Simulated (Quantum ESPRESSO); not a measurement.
## AlAs, zinc blende: band edges under a change of volume

How fast do the gaps move when the cell is scaled evenly?

Calculated with Quantum ESPRESSO 7.5, PBEsol, GBRV 1.5 ultrasoft potentials, cutoff 680 eV, Fermi–Dirac smearing 0.02 eV, k-mesh 8×8×8, no spin polarisation, no spin-orbit coupling.

Reference cell, relaxed at zero pressure with PBEsol (F-43m): a = 4.0160 Å, b = 4.0160 Å, c = 4.0160 Å, α = 60.00°, β = 60.00°, γ = 60.00°.

```
atom       x       y       z
  As  0.7500  0.7500  0.7500
  Al  0.0000  0.0000  0.0000
```

Levels are read on the k-mesh and along lines from Γ to X = (0.5, 0, 0.5), L = (0.5, 0.5, 0.5), K = (0.375, 0.375, 0.75) and W = (0.5, 0.25, 0.75) in the reciprocal basis of this cell (the letters only name these points), and count from the highest filled level.

```
ln(V/V0)  gap (eV)  direct gap at Γ (eV)  lowest empty at X (eV)  lowest empty at L (eV)
 −0.0619     1.220                 2.356                   1.220                   2.249
 −0.0408     1.260                 2.188                   1.260                   2.170
  0.0000     1.333                 1.869                   1.333                   2.019
  0.0198     1.366                 1.718                   1.366                   1.947
  0.0392     1.397                 1.571                   1.397                   1.877
  0.0583     1.427                 1.429                   1.427                   1.810
```

**Question.** Fit the lowest empty level at L and give it at ln(V/V0) = −0.0202, a row left out above.

A straight line through the 6 rows: the means are 0.002433 for ln(V/V0) and 2.012 for the level, Σ(Δx)² = 0.01079 and ΣΔxΔy = −0.03947, so the slope is −0.03947/0.01079 = −3.6588 and the intercept 2.012 − (−3.6588)(0.002433) = 2.0209.

The slope is the volume deformation potential of this gap, −3.66 eV, as a mean over the range. The line gives 2.095 eV. The run itself gives 2.093 eV, so the estimate misses by 0.002 eV; the fitted rows themselves lie up to 0.002 eV off the law.

The gap lies below the direct one at Γ in every row. Semilocal functionals give gaps that are too small, and the error differs from valley to valley, so the order of close valleys can be wrong too. Spin-orbit coupling, left out here, splits the valence top by 0.1 eV or more with such elements and lowers the gap.

Wall times in the study that this comes from, which may hold more runs than are used here (Quantum ESPRESSO's pw.x, PBEsol, AlAs, 2 atoms, k-mesh 8×8×8, cutoff 680.3 eV), all on 4 MPI ranks of Arm Neoverse N1, shared host:

| run | runs | wall time |
| --- | --- | --- |
| cell relaxation | 1 | 16 s |
| relaxation of atoms, bands at fixed density and linear response | 7 | 51 to 56 s each |

[Logs are printed without paths, hosts, clocks, repeated set-up lines and the standing remarks that a program may print on its own settings, such as how far it seeks lower states.]
